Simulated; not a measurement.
# The self-interstitial C_i (6-fold void) in SiC (F-43m) at charge +1

Wanted: the geometry of C_i (6-fold void) at charge +1 in SiC (F-43m), and the states that it brings. We take a cell of 54 host atoms with 1 C put in.

Program: an electronic-structure code. Level of theory: plane-wave PAW DFT, r2SCAN; relaxation and single points of a defect supercell at fixed charge in a uniform background. Results are calculated unless marked as measured.

**1. The structure**

The cell holds 55 atoms: 27 Si and 28 C. Cell: a = 9.242 Å, b = 9.242 Å, c = 9.242 Å, α = 60.0°, β = 60.0°, γ = 60.0°. It derives from SiC (space group F-43m). Nearest the centre at fractional (0.208, 0.208, 0.708): C55 at 0.00 Å, C6 at 1.81 Å, Si23 at 1.81 Å, Si11 at 1.81 Å, C24 at 1.81 Å, C12 at 1.81 Å, Si29 at 1.81 Å, C22 at 2.83 Å. The cell carries charge +1.

Known beforehand: the electronic dielectric constant, 7.06, and the static one, 10.43, computed on the host (DFPT, PBEsol, on the r2SCAN cell), and a cell off the functional's own equilibrium shifts the ionic part.

The cell's shortest repeat is 9.2 Å.

The run is spin-polarised, with the moment locked to 1 μB.

**2. Relaxing the atoms, r2SCAN**

Each atom starts 0.05 Å or so off its site in a random direction: a symmetric start keeps its symmetry, and would miss off-centre moves and Jahn–Teller distortions. Forces are taken on a 2×2×2 shifted mesh. The cell holds 1 electron fewer than the neutral one, with a uniform background that keeps it neutral on the whole. The electron count is odd, so at least one spin is unpaired; this run locks the moment at 1 μB.

File qp1_M1.relax/input.yaml:

```yaml
crystal:
  lattice:
    - [0.0, 6.53488873, 6.53488873]
    - [6.53488873, 0.0, 6.53488873]
    - [6.53488873, 6.53488873, 0.0]
  atoms:
    - { symbol: Si, position: [0.0, 0.0, 0.0] }
    - { symbol: C, position: [0.08333333, 0.08333333, 0.08333333] }
    - { symbol: Si, position: [0.0, 0.0, 0.33333333] }
    - { symbol: C, position: [0.08333333, 0.08333333, 0.41666667] }
    - { symbol: Si, position: [0.0, 0.0, 0.66666667] }
    - { symbol: C, position: [0.08333333, 0.08333333, 0.75] }
    - { symbol: Si, position: [0.0, 0.33333333, 0.0] }
    - { symbol: C, position: [0.08333333, 0.41666667, 0.08333333] }
    - { symbol: Si, position: [0.0, 0.33333333, 0.33333333] }
    - { symbol: C, position: [0.08333333, 0.41666667, 0.41666667] }
    - { symbol: Si, position: [0.0, 0.33333333, 0.66666667] }
    - { symbol: C, position: [0.08333333, 0.41666667, 0.75] }
    - { symbol: Si, position: [0.0, 0.66666667, 0.0] }
    - { symbol: C, position: [0.08333333, 0.75, 0.08333333] }
    - { symbol: Si, position: [0.0, 0.66666667, 0.33333333] }
    - { symbol: C, position: [0.08333333, 0.75, 0.41666667] }
    - { symbol: Si, position: [0.0, 0.66666667, 0.66666667] }
    - { symbol: C, position: [0.08333333, 0.75, 0.75] }
    - { symbol: Si, position: [0.33333333, 0.0, 0.0] }
    - { symbol: C, position: [0.41666667, 0.08333333, 0.08333333] }
    - { symbol: Si, position: [0.33333333, 0.0, 0.33333333] }
    - { symbol: C, position: [0.41666667, 0.08333333, 0.41666667] }
    - { symbol: Si, position: [0.33333333, 0.0, 0.66666667] }
    - { symbol: C, position: [0.41666667, 0.08333333, 0.75] }
    - { symbol: Si, position: [0.33333333, 0.33333333, 0.0] }
    - { symbol: C, position: [0.41666667, 0.41666667, 0.08333333] }
    - { symbol: Si, position: [0.33333333, 0.33333333, 0.33333333] }
    - { symbol: C, position: [0.41666667, 0.41666667, 0.41666667] }
    - { symbol: Si, position: [0.33333333, 0.33333333, 0.66666667] }
    - { symbol: C, position: [0.41666667, 0.41666667, 0.75] }
    - { symbol: Si, position: [0.33333333, 0.66666667, 0.0] }
    - { symbol: C, position: [0.41666667, 0.75, 0.08333333] }
    - { symbol: Si, position: [0.33333333, 0.66666667, 0.33333333] }
    - { symbol: C, position: [0.41666667, 0.75, 0.41666667] }
    - { symbol: Si, position: [0.33333333, 0.66666667, 0.66666667] }
    - { symbol: C, position: [0.41666667, 0.75, 0.75] }
    - { symbol: Si, position: [0.66666667, 0.0, 0.0] }
    - { symbol: C, position: [0.75, 0.08333333, 0.08333333] }
    - { symbol: Si, position: [0.66666667, 0.0, 0.33333333] }
    - { symbol: C, position: [0.75, 0.08333333, 0.41666667] }
    - { symbol: Si, position: [0.66666667, 0.0, 0.66666667] }
    - { symbol: C, position: [0.75, 0.08333333, 0.75] }
    - { symbol: Si, position: [0.66666667, 0.33333333, 0.0] }
    - { symbol: C, position: [0.75, 0.41666667, 0.08333333] }
    - { symbol: Si, position: [0.66666667, 0.33333333, 0.33333333] }
    - { symbol: C, position: [0.75, 0.41666667, 0.41666667] }
    - { symbol: Si, position: [0.66666667, 0.33333333, 0.66666667] }
    - { symbol: C, position: [0.75, 0.41666667, 0.75] }
    - { symbol: Si, position: [0.66666667, 0.66666667, 0.0] }
    - { symbol: C, position: [0.75, 0.75, 0.08333333] }
    - { symbol: Si, position: [0.66666667, 0.66666667, 0.33333333] }
    - { symbol: C, position: [0.75, 0.75, 0.41666667] }
    - { symbol: Si, position: [0.66666667, 0.66666667, 0.66666667] }
    - { symbol: C, position: [0.75, 0.75, 0.75] }
    - { symbol: C, position: [0.208333, 0.208333, 0.708333] }
  host:
    repeats: [3, 3, 3]
    atoms:
      - { symbol: Si, position: [0.0, 0.0, 0.0] }
      - { symbol: C, position: [0.25, 0.25, 0.25] }
total_charge: 1
basis:
  ecutwfc: 500
  xc_grid: 2
hamiltonian:
  xc: r2scan
  pseudopotentials: { kind: paw, paw: { folder: soft_1 } }
kpoints:
  mp_grid: { grid: [2, 2, 2], shift: [0.5, 0.5, 0.5] }
magnetization:
  spin_polarized: true
  initial_magnetization: 1
  spin_locking: { lock_magnetization: hard }
scf:
  occupations: { method: fixed }
  max_iter: 60
output:
  forces: true
  charged_corrections:
    epsilon: 7.06
    static_epsilon: 10.43
    defect_position: [0.208333, 0.208333, 0.708333]
relax:
  f_tol: 0.02
  max_steps: 80
  random_displacement: { amplitude: 0.05, seed: 6892 }
checkpoint:
  write: "../qp1_M1.relax.run"
  compress: false
  write_wavefunctions: true
  write_every: 100000
```

Launch:

```bash
$ dft run input.yaml --threads 4 --pin off --max-ram 7536MiB --backend cpu --events-out ev --progress --plain --runs-dir out
```

Numbers of over 12 decimals in the logs are rounded to 6 here.

Output:

```text
[... repeated set-up lines and file paths are left out, and long positions are rounded to six places ...]
Warning: This run holds its total moment fixed (magnetization.spin_locking.lock_magnetization: hard) and mixes its density by anderson or broyden (scf.mixing.algorithm, typed or taken by auto). [...]
Engine: dft, x86_64-unknown-linux-gnu
Pseudopotentials: kind: paw
Pseudopotential: Si, paw, valence charge 4, recommended cutoff 500 eV (meta_gga), soft_1/Si.paw
Pseudopotential: C, paw, valence charge 4, recommended cutoff 500 eV (meta_gga), soft_1/C.paw
Functional definition: r2SCAN
  parameter k0 = 0.174
  parameter k1 = 0.065
  parameter a1 = 4.9479
  exchange = r2scan_x(k0 = k0, k1 = k1, a1 = a1)
  correlation = r2scan_c
Crystal: 55 atoms, lattice volume = 558.142 Å³
Basis set: ecut = 500 eV, 14163 PW (Γ), exchange–correlation on 144×144×144 points (8 copies of the dense FFT grid, shifted against one another)
Bands: 165, of which v1, the nominal top of the filled ones, is band 110 counted from 1 (109 counted from 0)
Symmetry: 1 space group operations
k-points: 4 of 8 (time reversal used)
Non-local potential: Si, projectors of the file, l = 0: 2, l = 1: 2, l = 2: 1
Non-local potential: C, projectors of the file, l = 0: 2, l = 1: 2, l = 2: 1
PAW form: soft (Blöchl's): semilocal exchange-correlation on the pseudo side does not see the compensation charge
PAW frozen core: Si, regenerated for the run's functional (the file was generated under x = pbe(κ = 0.804, μ = 0.219515), c = pbe(β = 0.066725))
PAW frozen core: C, regenerated for the run's functional (the file was generated under x = pbe(κ = 0.804, μ = 0.219515), c = pbe(β = 0.066725))
PAW one-centre angular grid: Si, 302 points (default); XC on 160 Gauss nodes
PAW one-centre angular grid: C, 302 points (default); XC on 219 of its mesh's 2255 points in the sphere
Initial density: superposition of atomic densities (chi_scale 0.1, normalization cell)
Starting moments: Σ|m| = 1 μB on 55 of 55 sites
Initial wavefunctions: pseudopotential atomic-orbital guess
Functional: x = r2scan, c = r2scan; τ floored in thin density (d = 2e-4 eV/Å³)
SCF iter   1: F=—  HF=-24353.175877 eV  |F-HF|=—  |Δ(HF+E_count)|=         —  Δρ=7.30e-2 (↑7.30e-2 ↓7.29e-2)  dr2=1.46e2  dr2_τ=3.78e0  dr2_m=2.03e-1  M=1.000 μB ∫|m|=1.006 μB  β_m=1.20  ethr=3.10e-3  ⟨swp⟩=5.0  Hψ=4622  notcnv=0  defer=424
preconditioner: auto → Resta (q_TF=auto, 2.334 Å⁻¹)  ε∞=3.9  [insulator: Δε(μ)=0.695 eV  Ē_g=13.679 eV  n_scr=112 (ndim 8)  ℏωp=23.3 eV  f_vac=0.000  ε∞_Penn≈3.9]
spin=Collinear: Resta preconditioning applied to the charge; magnetization (m = ρ↑ − ρ↓) channel mixes plain (no charge-response kernel on spin).
SCF iter   2: F=—  HF=-24324.692976 eV  |F-HF|=—  |Δ(HF+E_count)|=    2.85e1  Δρ=4.27e-2 (↑4.25e-2 ↓4.27e-2)  dr2=4.87e1  dr2_τ=1.97e-1  dr2_m=7.04e-3  M=1.000 μB ∫|m|=1.117 μB  β_m=1.20  ethr=3.10e-3  ⟨swp⟩=3.4  Hψ=2321  notcnv=0  defer=424  κ⁻¹=1.0e0(r=1)
SCF iter   3: F=—  HF=-24315.411744 eV  |F-HF|=—  |Δ(HF+E_count)|=    9.28e0  Δρ=1.59e-2 (↑1.59e-2 ↓1.59e-2)  dr2=3.91e0  dr2_τ=1.82e-2  dr2_m=4.82e-3  M=1.000 μB ∫|m|=1.191 μB  β_m=1.20  ethr=3.10e-3  ⟨swp⟩=3.0  Hψ=2085  notcnv=0  defer=422  κ⁻¹=6.1e-2(r=2)
SCF iter   4: F=—  HF=-24315.841178 eV  |F-HF|=—  |Δ(HF+E_count)|=   4.29e-1  Δρ=1.05e-2 (↑1.05e-2 ↓1.05e-2)  dr2=1.41e0  dr2_τ=7.68e-3  dr2_m=3.92e-4  M=1.000 μB ∫|m|=1.141 μB  β_m=1.20  ethr=1.79e-3  ⟨swp⟩=3.0  Hψ=2051  notcnv=0  defer=426  κ⁻¹=3.5e-3(r=3)
SCF iter   5: F=—  HF=-24316.075365 eV  |F-HF|=—  |Δ(HF+E_count)|=   2.34e-1  Δρ=1.48e-3 (↑1.41e-3 ↓1.48e-3)  dr2=3.23e-2  dr2_τ=5.39e-4  dr2_m=1.78e-3  M=1.000 μB ∫|m|=1.112 μB  β_m=1.20  ethr=6.43e-4  ⟨swp⟩=2.8  Hψ=1816  notcnv=0  defer=426  κ⁻¹=1.5e-4(r=4)
SCF iter   6: F=—  HF=-24316.080350 eV  |F-HF|=—  |Δ(HF+E_count)|=   4.99e-3  Δρ=7.55e-4 (↑7.55e-4 ↓7.54e-4)  dr2=9.91e-3  dr2_τ=6.01e-5  dr2_m=6.41e-5  M=1.000 μB ∫|m|=1.118 μB  β_m=1.20  ethr=1.48e-5  ⟨swp⟩=3.1  Hψ=1826  notcnv=0  defer=428  κ⁻¹=1.0e-4(r=5)
SCF iter   7: F=—  HF=-24316.081368 eV  |F-HF|=—  |Δ(HF+E_count)|=   1.02e-3  Δρ=4.17e-4 (↑4.08e-4 ↓4.17e-4)  dr2=2.02e-3  dr2_τ=2.01e-5  dr2_m=4.94e-5  M=1.000 μB ∫|m|=1.121 μB  β_m=1.20  ethr=4.52e-6  ⟨swp⟩=3.0  Hψ=2258  notcnv=0  defer=428  κ⁻¹=1.8e-5(r=6)
SCF iter   8: F=—  HF=-24316.082010 eV  |F-HF|=—  |Δ(HF+E_count)|=   6.42e-4  Δρ=2.53e-4 (↑2.47e-4 ↓2.53e-4)  dr2=7.99e-4  dr2_τ=5.50e-6  dr2_m=6.31e-6  M=1.000 μB ∫|m|=1.119 μB  β_m=1.20  ethr=9.21e-7  ⟨swp⟩=2.1  Hψ=1803  notcnv=0  defer=428  κ⁻¹=3.6e-6(r=7)
SCF iter   9: F=—  HF=-24316.082370 eV  |F-HF|=—  |Δ(HF+E_count)|=   3.60e-4  Δρ=4.99e-5 (↑4.91e-5 ↓4.99e-5)  dr2=4.32e-5  dr2_τ=5.15e-7  dr2_m=1.66e-6  M=1.000 μB ∫|m|=1.118 μB  β_m=1.20  ethr=3.65e-7  ⟨swp⟩=2.0  Hψ=1801  notcnv=0  defer=428  κ⁻¹=3.7e-7(r=8)
SCF iter  10: F=—  HF=-24316.082387 eV  |F-HF|=—  |Δ(HF+E_count)|=   1.67e-5  Δρ=2.51e-5 (↑2.51e-5 ↓2.40e-5)  dr2=1.11e-5  dr2_τ=5.24e-8  dr2_m=1.61e-7  M=1.000 μB ∫|m|=1.118 μB  β_m=1.20  ethr=4.57e-9  ⟨swp⟩=4.0  Hψ=3867  notcnv=0  κ⁻¹=1.5e-7(r=8)
SCF iter  11: F=-24316.082384 eV  HF=-24316.082384 eV  |F-HF|=4.70e-7  |Δ(HF+E_count)|=   2.64e-6  Δρ=1.19e-5 (↑1.11e-5 ↓1.19e-5)  dr2=2.10e-6  dr2_τ=1.44e-8  dr2_m=4.24e-8  M=1.000 μB ∫|m|=1.118 μB  ethr=4.57e-9  ⟨swp⟩=4.0  Hψ=3660  notcnv=0
SCF 1 converged in 11 iterations: F = -24316.082384 eV  dr2 = 2.10e-6
  greatest PAW one-centre occupation: 0.800 electrons in one spin orbital (limit 2), on the C atom at site 54 (counted from 0), in its partial waves of l = 0
relax step   1: F+E_penalty+E_count = -24316.08238377 eV  Δ(F+E_penalty+E_count) = +0.000e0 eV  max|allowed force component| = 5.248e0 eV/Å  Δτ_max = 0.0000 Å  (11 SCF iters, dr2 threshold 1.00e-5 eV, accepted)
[... the SCF cycles and remarks between the steps are left out from here to the last step ...]
relax step   2: F+E_penalty+E_count = -24318.54841734 eV  Δ(F+E_penalty+E_count) = -2.466e0 eV  max|allowed force component| = 2.781e0 eV/Å  Δτ_max = 0.0957 Å  (7 SCF iters, dr2 threshold 1.00e-4 eV, accepted)
relax step   3: F+E_penalty+E_count = -24320.02127781 eV  Δ(F+E_penalty+E_count) = -1.473e0 eV  max|allowed force component| = 2.346e0 eV/Å  Δτ_max = 0.2000 Å  (8 SCF iters, dr2 threshold 1.00e-4 eV, accepted)
relax step   4: F+E_penalty+E_count = -24320.07306541 eV  Δ(F+E_penalty+E_count) = -5.179e-2 eV  max|allowed force component| = 1.490e0 eV/Å  Δτ_max = 0.1955 Å  (8 SCF iters, dr2 threshold 1.00e-4 eV, accepted)
[...]
relax step  14: F+E_penalty+E_count = -24320.42401367 eV  Δ(F+E_penalty+E_count) = +1.067e-2 eV  max|allowed force component| = 3.317e-1 eV/Å  Δτ_max = 0.0586 Å  (7 SCF iters, dr2 threshold 1.54e-5 eV, rejected (line search))
relax step  15: F+E_penalty+E_count = -24320.43687670 eV  Δ(F+E_penalty+E_count) = -2.194e-3 eV  max|allowed force component| = 4.833e-2 eV/Å  Δτ_max = 0.0286 Å  (10 SCF iters, accepted)
relax step  16: F+E_penalty+E_count = -24320.43729633 eV  Δ(F+E_penalty+E_count) = -4.196e-4 eV  max|allowed force component| = 4.661e-2 eV/Å  Δτ_max = 0.0295 Å  (10 SCF iters, accepted)
relax step  17: F+E_penalty+E_count = -24320.43755107 eV  Δ(F+E_penalty+E_count) = -2.547e-4 eV  max|allowed force component| = 3.649e-2 eV/Å  Δτ_max = 0.0086 Å  (8 SCF iters, accepted)
relax step  18: F+E_penalty+E_count = -24320.43771381 eV  Δ(F+E_penalty+E_count) = -1.627e-4 eV  max|allowed force component| = 1.097e-2 eV/Å  Δτ_max = 0.0078 Å  (6 SCF iters, dr2 threshold 8.16e-7 eV, accepted)
iter 1 solved again at ethr=1.07e-10 eV; its pass at ethr=3.10e-3 eV (dr2=2.34e-7 eV) is discarded
SCF iter   1: F=—  HF=-24320.437714 eV  |F-HF|=—  |Δ(HF+E_count)|=         —  Δρ=4.11e-6 (↑4.11e-6 ↓4.11e-6)  dr2=2.34e-7  dr2_τ=1.38e-9  dr2_m=1.44e-9  M=1.000 μB ∫|m|=1.175 μB  β_m=1.20  ethr=1.07e-10  ⟨swp⟩=1.0  Hψ=3104  notcnv=0  defer=409
SCF iter   2: F=—  HF=-24320.437714 eV  |F-HF|=—  |Δ(HF+E_count)|=   4.75e-8  Δρ=3.06e-6 (↑3.06e-6 ↓3.06e-6)  dr2=1.29e-7  dr2_τ=6.55e-10  dr2_m=1.29e-10  M=1.000 μB ∫|m|=1.175 μB  β_m=1.20  ethr=1.07e-10  ⟨swp⟩=1.0  Hψ=927  notcnv=0  defer=409  κ⁻¹=1.0e0(r=1)
SCF iter   3: F=-24320.437714 eV  HF=-24320.437714 eV  |F-HF|=7.14e-9  |Δ(HF+E_count)|=   6.74e-8  Δρ=8.65e-7 (↑8.65e-7 ↓8.22e-7)  dr2=1.08e-8  dr2_τ=1.27e-10  dr2_m=2.38e-10  M=1.000 μB ∫|m|=1.175 μB  ethr=4.57e-11  ⟨swp⟩=4.0  Hψ=3735  notcnv=0
SCF 19 converged in 3 iterations: F = -24320.437714 eV  dr2 = 1.08e-8
relax step  19: F+E_penalty+E_count = -24320.43771385 eV  Δ(F+E_penalty+E_count) = -4.254e-8 eV  max|allowed force component| = 1.116e-2 eV/Å  Δτ_max = 0.0000 Å  (3 SCF iters, accepted)
NSCF: frozen V_eff on 4 k-points
the band table was solved once a step of the walk had ended and its energy, with any forces and stress, was formed, with the checks that follow a solve (7621 applications of the Hamiltonian). They found nothing against the state; [...]
iter 1 solved again at ethr=4.94e-12 eV; its pass at ethr=3.10e-3 eV (dr2=1.08e-8 eV) is discarded
SCF iter   1: F=—  HF=-24320.437714 eV  |F-HF|=—  |Δ(HF+E_count)|=         —  Δρ=8.64e-7 (↑8.64e-7 ↓8.22e-7)  dr2=1.08e-8  dr2_τ=1.27e-10  dr2_m=2.38e-10  M=1.000 μB ∫|m|=1.175 μB  β_m=1.20  ethr=4.94e-12  ⟨swp⟩=1.0  Hψ=3672  notcnv=0
SCF iter   2: F=-24320.437714 eV  HF=-24320.437714 eV  |F-HF|=4.31e-9  |Δ(HF+E_count)|=   3.92e-9  Δρ=6.35e-7 (↑6.35e-7 ↓6.29e-7)  dr2=6.28e-9  dr2_τ=2.82e-11  dr2_m=1.87e-11  M=1.000 μB ∫|m|=1.175 μB  ethr=4.94e-12  ⟨swp⟩=3.0  Hψ=2361  notcnv=0
SCF 20 converged in 2 iterations: F = -24320.437714 eV  dr2 = 6.28e-9
NSCF: frozen V_eff on 4 k-points
the band table was solved once a step of the walk had ended and its energy, with any forces and stress, was formed, with the checks that follow a solve (4898 applications of the Hamiltonian). They found nothing against the state; [...]
SCF converged after 2 iterations
Stability not checked: this state was not tested for a lower state beside it, because the mixer in use, unlike msr1, does not test its closes by its own steps (another_mixer; see scf.mixing.algorithm and scf.lower_state_search)
Magnetization: 1.0000 μB (110.0000 up, 109.0000 down)
Absolute magnetization: 1.1776 μB (∫|ρ↑−ρ↓|, with the PAW one-centre terms)
Spin contamination: 0.0071 ħ² per cell (⟨S²⟩ above its minimum at these occupations)
Per-site moments (μB) at R_I (Å): [(0.00361253, 0.763573), (0.00266666, 0.772511), (0.000777732, 0.773256), [... 52 left out ...]
Free energy (F): -24320.437714 eV
Harris-Foulkes:  -24320.437714 eV  (|F-HF|=4.31e-9)
Internal energy: -24320.437714 eV  (E = F + TS)
E sigma→0 (E₀):  -24320.437714 eV
Fermi energy:    10.226571 (↑ 10.226571, ↓ 9.814583) eV
--- Per-component energies (eV) ---
  E_band       = 712.750343
  E_kinetic    = 3695.530150
  E_local      = -2688.021367  (includes V_loc(G=0)·N_el)
  E_nonlocal   = 1209.729234
  E_hartree    = 919.850373
  E_xc         = -2777.991513
  E_vxc        = -3234.766454  (∫ρ·V_xc dr)
  E_paw        = -16838.810917  (= ΣΔE_a)
  E_vpaw       = -260.437459  (= ΣTr[D̂ρ^β])
  E_aug_tail   = 0.000400  (compensation charges beyond the density's cutoff)
  E_vtau       = 151.015135  (kinetic-family band-sum trace: ∫τ·v_τ [+ j·A + Jᵃ·Aᵃ] dr)
  E_ewald      = -7837.966712
  E_core_change = -2.757362  (= ΣΔE_core)
  E_smearing   = -0.000000  (= −TS)
  E_closure    = 0.000000  (closes the sum)
  E_deformation_potential = 18.297467  (in the stress; not in F)
  Σ components = -24320.437714   (vs F -24320.437714, Δ=0.00e0)
--- Forces (eV/Å), atoms counted from 1 ---
  atom   1  Si     0.00168372     0.00261851    -0.00045703
  atom   2  C     -0.00064338    -0.00119131     0.00030980
  [... 3 atoms left out ...]
  atom   6  C     -0.00056176    -0.00158607    -0.00014465
  [... 3 atoms left out ...]
  atom  10  C      0.00010991    -0.00229530     0.00127571
  atom  11  Si    -0.00053453    -0.00074877    -0.00040812
  atom  12  C      0.00343187    -0.00206473     0.00359625
  [... 9 atoms left out ...]
  atom  22  C     -0.00109707    -0.00109742    -0.00209829
  atom  23  Si     0.00713499    -0.00554498     0.00019223
  atom  24  C     -0.00089702     0.00013739     0.00056052
  [... 4 atoms left out ...]
  atom  29  Si     0.00141318     0.00165377    -0.00260436
  [... 25 atoms left out ...]
  atom  55  C     -0.01110106     0.00633482    -0.00494082
  max |Σ_I F_I| component: 5.96e-3 eV/Å
--- Charged-cell corrections in eV (Makov–Payne, q = +1.000 e, ε = 10.430) ---
  F (periodic)     = -24320.437714  (uncorrected; the corrections below are reported, never added to it)
  E_corr1          = +0.242156  (monopole, q²α_M/2εL)
  F Makov-Payne    = -24320.195558  (F + E_corr1; no measured alignment; for a localised charge, not one spread in a band: unchecked)
  no potential alignment in this run, which stands beside a crystal: run the host's input off dft write-host-input, and read the two finished runs by dft place-levels (neither reads a slab, a wire or a sheet, whose cell leaves a vacuum)
--- Band table (eV; the first three rows and the last of 8) ---
  k-point 0 ↑: bands = ["-7.8998", "-6.2337", "-5.4021", "-5.0880", [... 157 left out ...] "18.3077", "18.3798", "18.4724", "18.5361"]
  k-point 1 ↑: bands = ["-7.8731", "-6.0575", "-5.6811", "-5.4175", [... 157 left out ...] "18.1944", "18.2221", "18.3012", "18.3730"]
  [... further k-points left out ...]
--- Relaxed structure (19 steps of the walk, 18 accepted, 0 SCFs on fresh bases) ---
  F+E_penalty+E_count = -24320.43771385 eV   max|allowed force component| = 1.116e-2 eV/Å
  atoms:
    - { symbol: Si, position: [-0.002989, -0.002859, 0.011974] }
    - { symbol: C, position: [0.078832, 0.086447, 0.089107] }
    [... 3 atoms left out ...]
    - { symbol: C, position: [0.077351, 0.089080, 0.766948] }
    [... 3 atoms left out ...]
    - { symbol: C, position: [0.082804, 0.417478, 0.417123] }
    - { symbol: Si, position: [0.001411, 0.346007, 0.664268] }
    - { symbol: C, position: [0.071141, 0.433593, 0.757257] }
    [... 9 atoms left out ...]
    - { symbol: C, position: [0.432947, 0.078029, 0.394321] }
    - { symbol: Si, position: [0.383016, -0.030519, 0.629221] }
    - { symbol: C, position: [0.394126, 0.086383, 0.760233] }
    [... 4 atoms left out ...]
    - { symbol: Si, position: [0.321119, 0.343233, 0.665621] }
    [... 25 atoms left out ...]
    - { symbol: C, position: [0.230199, 0.155433, 0.692716] }
```

The job ended after 16 min (4 threads of Intel Xeon Platinum 8259CL at 2.50GHz (Skylake/Cascade Lake), shared host; peak memory 3.3 GiB; 58 min of CPU time).

Relaxation path:

```csv
step,energy less that of the first step (eV),largest force component (eV/Å)
1,0.0000,5.2477
2,-2.4660,2.7808
3,-3.9389,2.3464
4,-3.9907,1.4899
5,-4.2684,0.7399
6,-4.2998,0.5603
7,-4.3502,0.0731
8,-4.3513,0.0424
9,-4.3515,0.0203
10,-4.3516,0.0250
11,-4.3518,0.0345
12,-4.3522,0.0281
13,-4.3523,0.1522
14,-4.3416,0.3317
15,-4.3545,0.0483
16,-4.3549,0.0466
17,-4.3552,0.0365
18,-4.3553,0.0110
19,-4.3553,0.0112
```

Relaxation step 14 was tried and not accepted.

The atoms that moved most (Å, from the sites as typed, ahead of the random displacement, the mean shift of all atoms taken out):

```csv
atom,dx,dy,dz,length
C55,-0.447,0.042,-0.200,0.491
Si23,-0.443,0.081,0.128,0.468
C22,-0.180,-0.039,0.075,0.198
C24,0.088,-0.079,-0.124,0.172
C6,0.149,0.073,0.002,0.166
C12,0.159,-0.031,0.034,0.166
Si11,0.068,-0.005,0.095,0.117
Si29,0.059,-0.086,-0.012,0.105
```

The largest force component ends at 0.0112 eV/Å, within the tolerance of 0.02 eV/Å. The energy fell by 4.36 eV, counted from the randomly displaced start.

Neighbours of C55 at the end:

```csv
atom,distance (Å)
C6,1.523
C24,1.635
Si23,1.745
Si11,2.003
Si29,2.143
C12,2.450
C22,2.663
Si27,2.719
```

Among the atoms that came to bonding distance: C6–C55 1.52 Å (from 1.81); C24–C55 1.63 Å (from 1.81).

[end of part 1 of 2]

[Logs are printed without paths, hosts, clocks, repeated set-up lines and the standing remarks that a program may print on its own settings, such as how far it seeks lower states.]

[Hosts, paths, dates, database ids (printed as entryN), source tags and the programs' standing remarks are cut or masked in the printed files.]

[A defect's name tells the site on which it was built; relaxed atoms can leave that site.]

[For some hosts the program warned that the k-mesh of the response run may be too coarse for force constants and the static dielectric constant; such warnings are not shown here.]
